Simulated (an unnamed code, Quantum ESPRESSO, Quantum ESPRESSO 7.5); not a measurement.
# Charging alpha-Ga2S3 ferroelectric layer, 1 layer

Wanted: the capacitance of alpha-Ga2S3 ferroelectric layer, 1 layer by the effective screening medium.

Program: Quantum ESPRESSO 7.5. Level of theory: plane-wave DFT, PBEsol, GBRV ultrasoft pseudopotentials (geometry by the unnamed code with PAW datasets; geometry under PBE). Results are calculated unless marked as measured.

### 1. The starting structure

The cell holds 5 atoms: 3 S and 2 Ga. Its edges and angles: a = 3.650 Å, b = 3.650 Å, c = 22.204 Å, α = 90.0°, β = 90.0°, γ = 120.0°. Vacuum lies along c.

### 2. Geometry from the unnamed code

The geometry comes first, from a plane-wave PAW code, so that the later runs on this slab share one structure.

Input file input.yaml:

```yaml
crystal:
  lattice:
    - [3.65, 0.0, 0.0]
    - [-1.825, 3.1609927238, 0.0]
    - [0.0, 0.0, 22.204285486]
  atoms:
    - { symbol: S, position: [0.0, 0.0, 0.3602908099] }
    - { symbol: Ga, position: [0.3333333333, 0.6666666667, 0.4110695039] }
    - { symbol: S, position: [0.3333333333, 0.6666666667, 0.5133020212] }
    - { symbol: Ga, position: [0.6666666667, 0.3333333333, 0.5834137511] }
    - { symbol: S, position: [0.0, 0.0, 0.6397091901] }
kpoints:
  mp_grid: { grid: [12, 12, 1] }
hamiltonian:
  xc: pbe
scf:
  occupations: { method: fermi_dirac, width: 0.05 }
  convergence: { dr2_threshold: 1.0e-08 }
efield:
  axis: 3
  dipole_correction: true
  ramp_position: 0.97
  ramp_width: 0.04
relax:
  f_tol: 0.01
  cell: { fix: [c, alpha, beta] }
output:
  write_potential: true
  write_density: true
  volumetric_format: npy
```

Command:

```sh
$ dft run input.yaml --threads 4 --pin off --max-ram 8192MiB --backend cpu --events-out ev --progress --plain --runs-dir out
```

Numbers of over 12 decimals in the logs are rounded to 6 here.

What it wrote:

```text
Warning: relax.cell: scf.convergence.dr2_threshold = 1e-8 eV is looser than the 5e-10 eV advised for a relaxation that steers and ends on the stress (1e-10 eV for each atom of the cell: 5). What an SCF threshold leaves in a stress goes as its square root, and in the free energy as the threshold itself, and one threshold admits the most on a small cell: [figures from the program's tests cut] Set scf.convergence.dr2_threshold to 5e-10 eV or tighter. The threshold is an SCF's pass mark: one that does not reach it within its budget of iterations ends unconverged, or closes short of it on a stop that the run arms, and scf.convergence.dr2_threshold's page says what that costs each kind of run
Engine: dft, x86_64-unknown-linux-gnu
Pseudopotentials: kind: paw
Pseudopotential: S, paw, valence charge 6, recommended cutoff 420 eV (normal), S.paw
Pseudopotential: Ga, paw, valence charge 13, recommended cutoff 420 eV (normal), Ga.paw
Functional definition: PBE
  parameter kappa = 0.804
  parameter beta = 0.066725
  exchange = pbe_x(kappa = kappa, mu = beta*pi^2/3)
  correlation = pbe_c(beta = beta)
Crystal: 5 atoms, lattice volume = 256.185 Å³
Basis set: ecut = 420 eV, 4947 PW (Γ), exchange–correlation on 50×50×300 points (8 copies of the dense FFT grid, shifted against one another)
Bands: 27, of which v1, the nominal top of the filled ones, is band 22 counted from 1 (21 counted from 0)
Symmetry: 6 space group operations
Space group: P3m1 (ITA 156), of the structure as read, at distance tolerance 6.4e-5 Å
k-points: 19 of 144 (time reversal used)
Non-local potential: S, projectors of the file, l = 0: 2, l = 1: 2, l = 2: 2
Non-local potential: Ga, projectors of the file, l = 0: 2, l = 1: 2, l = 2: 3, l = 3: 1
PAW form: soft (Blöchl's): semilocal exchange-correlation on the pseudo side does not see the compensation charge
PAW one-centre angular grid: S, 110 points (default); XC on 64 Gauss nodes
PAW one-centre angular grid: Ga, 590 points (default); XC on 64 Gauss nodes
Initial density: superposition of atomic densities (neutral atoms: chi_scale 0, normalization atom), corrected by the library's trained network
Initial wavefunctions: pseudopotential atomic-orbital guess
Functional: x = pbe(κ = 0.804, μ = 0.219515), c = pbe(β = 0.066725)
SCF iter   1: F=—  HF=-10275.144123 eV  |F-HF|=—  |Δ(HF+E_count)|=         —  Δρ=1.34e-3  dr2=3.43e-2  ethr=1.77e-3  p=-0.072 e·Å  D=-5.10e-2 V/Å  ΔV_dip=1.13 eV  dr2_dipole=1.57e-2  V_vac-E_F(+/−)=5.84/4.71 eV  ⟨swp⟩=7.8  Hψ=2676  notcnv=0
efield: sawtooth ramp at fractional position 0.9700 (set: `efield.ramp_position`, or a place that a band, a saddle search or an elastic batch's reference lends), width 0.0400; the density the first Hamiltonian is built on has a dipole p = -0.072 e·Å; the dipole correction subtracts the counter field D = -5.10e-2 V/Å, which shifts the + side's vacuum level by +1.13 eV against the − side's; the planar-averaged density in the ramp window peaks in size at 1.4e-5 e/Å³
preconditioner: auto → Resta (q_TF=auto, 2.034 Å⁻¹)  ε∞=2.3  [insulator: Δε(μ)=1.601 eV  Ē_g=13.444 eV  σ=0.050 eV  W_gap=1.00  n_scr=32 (ndim 8)  ℏωp=15.4 eV  f_vac=0.574  D(μ)=0.00/eV (n_scr^D=0)  ε∞_Penn≈2.3  vacuum switching on, ρ_ref=1.3e-2 e/Å³]
SCF iter   2: F=—  HF=-10275.148743 eV  |F-HF|=—  |Δ(HF+E_count)|=   4.62e-3  Δρ=1.78e-3  dr2=7.02e-2  ethr=7.81e-5  p=-0.121 e·Å  D=-8.52e-2 V/Å  ΔV_dip=1.89 eV  dr2_dipole=3.00e-2  V_vac-E_F(+/−)=6.18/4.29 eV  ⟨swp⟩=3.8  Hψ=1198  notcnv=0  defer=11
SCF iter   3: F=—  HF=-10275.139715 eV  |F-HF|=—  |Δ(HF+E_count)|=   9.03e-3  Δρ=4.05e-4  dr2=6.11e-4  ethr=7.81e-5  p=-0.093 e·Å  D=-6.58e-2 V/Å  ΔV_dip=1.46 eV  dr2_dipole=1.22e-4  V_vac-E_F(+/−)=5.99/4.53 eV  ⟨swp⟩=2.4  Hψ=694  notcnv=0  defer=10
SCF iter   4: F=—  HF=-10275.139968 eV  |F-HF|=—  |Δ(HF+E_count)|=   2.53e-4  Δρ=1.76e-4  dr2=1.49e-4  ethr=1.39e-6  p=-0.096 e·Å  D=-6.78e-2 V/Å  ΔV_dip=1.51 eV  dr2_dipole=1.54e-6  V_vac-E_F(+/−)=6.02/4.52 eV  ⟨swp⟩=2.1  Hψ=1083  notcnv=0  defer=8
SCF iter   5: F=—  HF=-10275.140078 eV  |F-HF|=—  |Δ(HF+E_count)|=   1.10e-4  Δρ=6.33e-5  dr2=7.98e-6  ethr=3.40e-7  p=-0.096 e·Å  D=-6.81e-2 V/Å  ΔV_dip=1.51 eV  dr2_dipole=2.60e-8  V_vac-E_F(+/−)=6.02/4.51 eV  ⟨swp⟩=2.3  Hψ=944  notcnv=0  defer=8
SCF iter   6: F=—  HF=-10275.140166 eV  |F-HF|=—  |Δ(HF+E_count)|=   8.85e-5  Δρ=2.82e-5  dr2=2.57e-6  ethr=1.81e-8  p=-0.097 e·Å  D=-6.82e-2 V/Å  ΔV_dip=1.51 eV  dr2_dipole=7.68e-9  V_vac-E_F(+/−)=6.03/4.51 eV  ⟨swp⟩=2.1  Hψ=938  notcnv=0  defer=9
SCF iter   7: F=—  HF=-10275.140168 eV  |F-HF|=—  |Δ(HF+E_count)|=   1.66e-6  Δρ=1.06e-5  dr2=3.00e-7  ethr=5.84e-9  p=-0.097 e·Å  D=-6.83e-2 V/Å  ΔV_dip=1.52 eV  dr2_dipole=1.02e-8  V_vac-E_F(+/−)=6.03/4.51 eV  ⟨swp⟩=2.0  Hψ=922  notcnv=0  defer=9
SCF iter   8: F=—  HF=-10275.140168 eV  |F-HF|=—  |Δ(HF+E_count)|=   2.75e-7  Δρ=2.64e-6  dr2=1.96e-8  ethr=6.83e-10  p=-0.097 e·Å  D=-6.83e-2 V/Å  ΔV_dip=1.52 eV  dr2_dipole=7.71e-11  V_vac-E_F(+/−)=6.03/4.51 eV  ⟨swp⟩=2.0  Hψ=923  notcnv=0  defer=9
SCF iter   9: F=-10275.140168 eV  HF=-10275.140168 eV  |F-HF|=4.55e-9  |Δ(HF+E_count)|=   7.73e-8  Δρ=1.05e-6  dr2=3.87e-9  ethr=2.27e-11  p=-0.097 e·Å  D=-6.83e-2 V/Å  ΔV_dip=1.52 eV  dr2_dipole=1.89e-10  V_vac-E_F(+/−)=6.03/4.51 eV  ⟨swp⟩=9.1  Hψ=3673  notcnv=0
SCF 1 converged in 9 iterations: F = -10275.140168 eV  dr2 = 3.87e-9
  greatest PAW one-centre occupation: 0.996 electrons in one spin orbital (limit 2), on the Ga atom at site 3 (counted from 0), in its partial waves of l = 2
relax step   1: F+E_penalty+E_count = -10275.14016805 eV  Δ(F+E_penalty+E_count) = +0.000e0 eV  max|allowed force component| = 9.662e-1 eV/Å  Δτ_max = 0.0000 Å  P = -1.285 GPa  Ω = 256.185 Å³  fix = [c, alpha, beta]  reactions: c -2.337 GPa  (9 SCF iters, accepted)
Crystal: 5 atoms, lattice volume = 261.282 Å³
Basis set: ecut = 420 eV, 5115 PW (Γ), exchange–correlation on 50×50×300 points (8 copies of the dense FFT grid, shifted against one another)
Initial density: handed on by an earlier stage of this run
Initial wavefunctions: those handed on with the density
iter 1 solved again at ethr=1.53e-4 eV; its pass at ethr=3.10e-3 eV (dr2=6.74e-2 eV) is discarded
SCF iter   1: F=—  HF=-10275.226086 eV  |F-HF|=—  |Δ(HF+E_count)|=         —  Δρ=6.20e-3  dr2=7.62e-2  ethr=1.53e-4  p=-0.099 e·Å  D=-6.83e-2 V/Å  ΔV_dip=1.52 eV  dr2_dipole=1.90e-4  V_vac-E_F(+/−)=6.16/4.64 eV  ⟨swp⟩=2.0  Hψ=3340  notcnv=0
[...]
SCF iter   8: F=—  HF=-10275.237150 eV  |F-HF|=—  |Δ(HF+E_count)|=   7.43e-8  Δρ=2.62e-6  dr2=1.51e-8  ethr=2.87e-10  p=-0.091 e·Å  D=-6.40e-2 V/Å  ΔV_dip=1.42 eV  dr2_dipole=2.38e-11  V_vac-E_F(+/−)=5.99/4.57 eV  ⟨swp⟩=2.0  Hψ=836  notcnv=0  defer=2
SCF iter   9: F=-10275.237150 eV  HF=-10275.237150 eV  |F-HF|=4.09e-10  |Δ(HF+E_count)|=   1.01e-8  Δρ=6.16e-7  dr2=9.44e-10  ethr=2.27e-11  p=-0.091 e·Å  D=-6.40e-2 V/Å  ΔV_dip=1.42 eV  dr2_dipole=3.85e-11  V_vac-E_F(+/−)=5.99/4.57 eV  ⟨swp⟩=9.0  Hψ=3646  notcnv=0
SCF 3 converged in 9 iterations: F = -10275.237150 eV  dr2 = 9.44e-10
relax step   3: F+E_penalty+E_count = -10275.23714962 eV  Δ(F+E_penalty+E_count) = -2.555e-2 eV  max|allowed force component| = 1.181e-1 eV/Å  Δτ_max = 0.0597 Å  P = -0.195 GPa  Ω = 257.258 Å³  energy of the carried Pulay correction = -8.267e-5 eV  fix = [c, alpha, beta]  reactions: c -0.146 GPa  (9 SCF iters, accepted)
[...]
relax step   4: F+E_penalty+E_count = -10275.23895883 eV  Δ(F+E_penalty+E_count) = -1.809e-3 eV  max|allowed force component| = 3.498e-2 eV/Å  Δτ_max = 0.0065 Å  P = -0.045 GPa  Ω = 255.714 Å³  energy of the carried Pulay correction = +3.634e-5 eV  fix = [c, alpha, beta]  reactions: c -0.059 GPa  (7 SCF iters, accepted)
[...]
relax step   5: F+E_penalty+E_count = -10275.23906903 eV  Δ(F+E_penalty+E_count) = -1.102e-4 eV  max|allowed force component| = 9.590e-3 eV/Å  Δτ_max = 0.0033 Å  P = +0.004 GPa  Ω = 255.401 Å³  energy of the carried Pulay correction = +6.059e-5 eV  fix = [c, alpha, beta]  reactions: c +0.007 GPa  (6 SCF iters, accepted)
Initial wavefunctions: pseudopotential atomic-orbital guess (no wavefunctions were taken with the density)
iter 1 solved again at ethr=1.53e-7 eV; its pass at ethr=3.10e-3 eV (dr2=6.71e-5 eV) is discarded
SCF iter   1: F=—  HF=-10275.238956 eV  |F-HF|=—  |Δ(HF+E_count)|=         —  Δρ=3.61e-6  dr2=1.92e-8  ethr=1.53e-7  p=-0.088 e·Å  D=-6.26e-2 V/Å  ΔV_dip=1.39 eV  dr2_dipole=1.11e-10  V_vac-E_F(+/−)=5.94/4.55 eV  ⟨swp⟩=4.2  Hψ=4606  notcnv=0
efield: sawtooth ramp at fractional position 0.9700 (set: `efield.ramp_position`, or a place that a band, a saddle search or an elastic batch's reference lends), width 0.0400; the density the first Hamiltonian is built on has a dipole p = -0.088 e·Å; the dipole correction subtracts the counter field D = -6.26e-2 V/Å, which shifts the + side's vacuum level by +1.39 eV against the − side's; the planar-averaged density in the ramp window peaks in size at 2.7e-6 e/Å³
eigensolver tolerance schedule: the retry pair's looser diagonalisation over-reported the residual by 3502.30 of it (diagonalisation noise at 0.21 of the residual, at the tolerance the schedule requests for it); recorded, not acted on — ethr = c·dr2/N_el stays at c = 1.0e-1
preconditioner: auto → Resta (q_TF=auto, 2.035 Å⁻¹)  ε∞=2.3  [insulator: Δε(μ)=1.652 eV  Ē_g=13.630 eV  σ=0.050 eV  W_gap=1.00  n_scr=32 (ndim 8)  ℏωp=15.4 eV  f_vac=0.584  D(μ)=0.00/eV (n_scr^D=0)  ε∞_Penn≈2.3  vacuum switching on, ρ_ref=1.3e-2 e/Å³]
SCF iter   2: F=—  HF=-10275.238996 eV  |F-HF|=—  |Δ(HF+E_count)|=   3.98e-5  Δρ=2.44e-6  dr2=1.00e-8  ethr=4.35e-11  p=-0.088 e·Å  D=-6.26e-2 V/Å  ΔV_dip=1.39 eV  dr2_dipole=1.06e-9  V_vac-E_F(+/−)=5.94/4.55 eV  ⟨swp⟩=3.3  Hψ=1381  notcnv=0
SCF iter   3: F=—  HF=-10275.238996 eV  |F-HF|=—  |Δ(HF+E_count)|=   4.71e-9  Δρ=1.01e-6  dr2=1.09e-8  ethr=2.27e-11  p=-0.088 e·Å  D=-6.26e-2 V/Å  ΔV_dip=1.39 eV  dr2_dipole=3.79e-9  V_vac-E_F(+/−)=5.94/4.55 eV  ⟨swp⟩=12.8  Hψ=3961  notcnv=0
SCF iter   4: F=-10275.238996 eV  HF=-10275.238996 eV  |F-HF|=3.10e-9  |Δ(HF+E_count)|=  2.55e-10  Δρ=3.84e-7  dr2=2.45e-9  ethr=2.27e-11  p=-0.088 e·Å  D=-6.26e-2 V/Å  ΔV_dip=1.39 eV  dr2_dipole=9.69e-10  V_vac-E_F(+/−)=5.94/4.55 eV  ⟨swp⟩=6.9  Hψ=3296  notcnv=0
SCF 6 converged in 4 iterations: F = -10275.238996 eV  dr2 = 2.45e-9
relax step   6: F+E_penalty+E_count = -10275.23899621 eV  Δ(F+E_penalty+E_count) = +7.282e-5 eV  max|allowed force component| = 9.603e-3 eV/Å  Δτ_max = 0.0000 Å  P = +0.005 GPa  Ω = 255.401 Å³  fix = [c, alpha, beta]  reactions: c +0.007 GPa  stress off target by 3.60e-3 GPa on what of the cell is left free  SCF on the basis re-selected at this cell (its energy is not comparable with the rows above)  (4 SCF iters)
basis re-selected at this cell: Δ(F+E_penalty+E_count) = +7.282e-5 eV, ΔP = +0.001 GPa vs the last step (what re-selecting the basis moved, of the pressure what is left beyond the Pulay correction that the steps carried, after the strain that the cell walked since its last selection, with what the two solves' SCF thresholds leave and, on support functions, any second-order correction that the steps lacked; it is no m [...]
SCF converged after 4 iterations
Free energy (F): -10275.238996 eV
Harris-Foulkes:  -10275.238996 eV  (|F-HF|=3.10e-9)
Internal energy: -10275.238996 eV  (E = F + TS)
E sigma→0 (E₀):  -10275.238996 eV
Fermi energy:    -0.353203 eV
Dipole field:    D = -0.062624 V/Å  (p = -0.088390 e·Å, saw-weighted, corrected)
Work function:   Φ+ = 5.9362 eV   Φ− = 4.5457 eV
Levels:          The Fermi level and band energies are counted from a zero that moves with the ramp; work functions are not
--- Per-component energies (eV) ---
  E_band       = -469.495603
  E_kinetic    = 549.420069
  E_local      = -29141.252347  (includes V_loc(G=0)·N_el)
  E_nonlocal   = 941.042901
  E_hartree    = 14202.697695
  E_xc         = -426.785290
  E_vxc        = -374.951437  (∫ρ·V_xc dr)
  E_paw        = -5785.861973  (= ΣΔE_a)
  E_vpaw       = -849.789111  (= ΣTr[D̂ρ^β])
  E_aug_tail   = -0.000213  (compensation charges beyond the density's cutoff)
  E_efield     = 0.002768  (sawtooth field / dipole correction)
  E_vefield    = 0.638900  (∫n·V_field dr)
  E_ewald      = 9385.497393
  E_smearing   = -0.000000  (= −TS)
  E_closure    = -0.000000  (closes the sum)
  Σ components = -10275.238996   (vs F -10275.238996, Δ=0.00e0)
--- Forces (eV/Å), atoms counted from 1 ---
  atom   1  S      0.00000000     0.00000000     0.00708949
  atom   2  Ga    -0.00000000    -0.00000000    -0.00960036
  atom   3  S      0.00000000     0.00000000    -0.00572325
  atom   4  Ga     0.00000000     0.00000000     0.00782890
  atom   5  S     -0.00000000    -0.00000000     0.00042032
  max |Σ_I F_I| component: 1.51e-5 eV/Å
--- Stress (GPa, compression-positive) ---
        0.003597       0.000000       0.000000
        0.000000       0.003597       0.000000
        0.000000       0.000000       0.007221
  P = ⅓ Tr σ = 0.0048 GPa (0.048 kbar)
--- Band table (eV; the first three rows and the last of 19) ---
  k-point 0: bands = [... 18 lower, -1.5615, -1.5615, -1.4348, -1.4348, 0.4151, 1.6838, 3.2415, 3.7683, ... 1 higher]
  k-point 1: bands = [... 18 lower, -2.0889, -1.8485, -1.5798, -1.2864, 0.8011, 1.9958, 3.3701, 3.6338, ... 1 higher]
  k-point 2: bands = [... 18 lower, -2.3792, -2.2593, -1.9456, -1.2364, 1.3177, 2.1626, 3.0831, 4.0576, ... 1 higher]
  k-point 18: bands = [... 18 lower, -3.8744, -3.5752, -3.0883, -1.5826, 1.3443, 2.0464, 3.5181, 4.5040, ... 1 higher]
--- Relaxed structure (5 steps of the walk, 5 accepted, 1 SCFs on fresh bases) ---
  F+E_penalty+E_count = -10275.23899621 eV   max|allowed force component| = 9.603e-3 eV/Å   (the final SCF, on the basis selected at the relaxed cell)
  cell:  # Å, volume = 255.4007 Å³
    - [3.644411, 0.0, 0]
    - [-1.822205, 3.156152, 0]
    - [0, 0, 22.204285486]
  atoms:
    - { symbol: S, position: [-8.79883338695877e-18, -3.330669073907781e-17, 0.365625] }
    - { symbol: Ga, position: [0.333333, 0.666667, 0.413061] }
    - { symbol: S, position: [0.333333, 0.666667, 0.512880] }
    - { symbol: Ga, position: [0.666667, 0.333333, 0.582479] }
    - { symbol: S, position: [-2.1520626204939875e-17, -3.330669073907783e-17, 0.633741] }
```

Wall time 45 s (4 threads of Intel Xeon Platinum 8259CL at 2.50GHz (Skylake/Cascade Lake), shared host); peak memory 0.61 GiB; 1.9 min of CPU time.

Relaxation path:

```tsv
step	energy less that of the first step (eV)	largest force component (eV/Å)	pressure (GPa)	volume (Å³)
1	0.0000	0.9662	-1.29	256.18
2	-0.0714	0.5268	-0.20	261.28
3	-0.0970	0.1181	-0.20	257.26
4	-0.0988	0.0350	-0.04	255.71
5	-0.0989	0.0096	0.00	255.40
6*	-0.0988	0.0096	0.00	255.40
```

Relaxation steps marked * repeat the geometry before them on a plane-wave basis chosen anew for their cell, so energy and pressure can jump there.

Forces are held to the 6 operations that the run works with; a distortion that breaks them can't arise in this run.

```tsv
cell as run	before	after	change
a (Å)	3.650	3.644	-0.2 %
b (Å)	3.650	3.644	-0.2 %
```

The atoms that moved most (Å, along periodic axes as changes of fractional coordinates times the final cell, across vacuum about the mean position):

```tsv
atom	dx	dy	dz	length
S5	0.000	0.000	-0.133	0.133
S1	0.000	0.000	0.118	0.118
Ga2	0.000	0.000	0.044	0.044
Ga4	0.000	0.000	-0.021	0.021
S3	0.000	0.000	-0.009	0.009
```

Final coordinates:

```xyz
5
Lattice="3.6444 0.0000 0.0000 -1.8222 3.1562 0.0000 0.0000 0.0000 22.2043" Properties=species:S:1:pos:R:3
S     0.0000    0.0000    8.1184
Ga    0.0000    2.1041    9.1717
S     0.0000    2.1041   11.3881
Ga    1.8222    1.0521   12.9335
S     0.0000    0.0000   14.0718
```

Numbers from this step:

```
free energy                                                      : -10275.2390 eV
Fermi energy                                                     : -0.3532 eV
gap by band count                                                : 1.652 eV
symmetry operations                                              : 6
dipole along the normal                                          : -0.08839 e·Å
vacuum level at the upper face over a Fermi level inside the gap : 5.936 eV
vacuum level at the lower face over a Fermi level inside the gap : 4.546 eV
```

[end of part 1 of 5]

[Logs are printed without paths, hosts, clocks, repeated set-up lines and the standing remarks that a program may print on its own settings, such as how far it seeks lower states.]

[Hosts, paths, dates, database ids (printed as entryN), source tags and the programs' standing remarks are cut or masked in the printed files.]

[Maps of the electrostatic potential energy from the unnamed code leave out the sawtooth potential of an applied field or a dipole correction, so their vacuum need not be flat; planar profiles and work functions include it.]
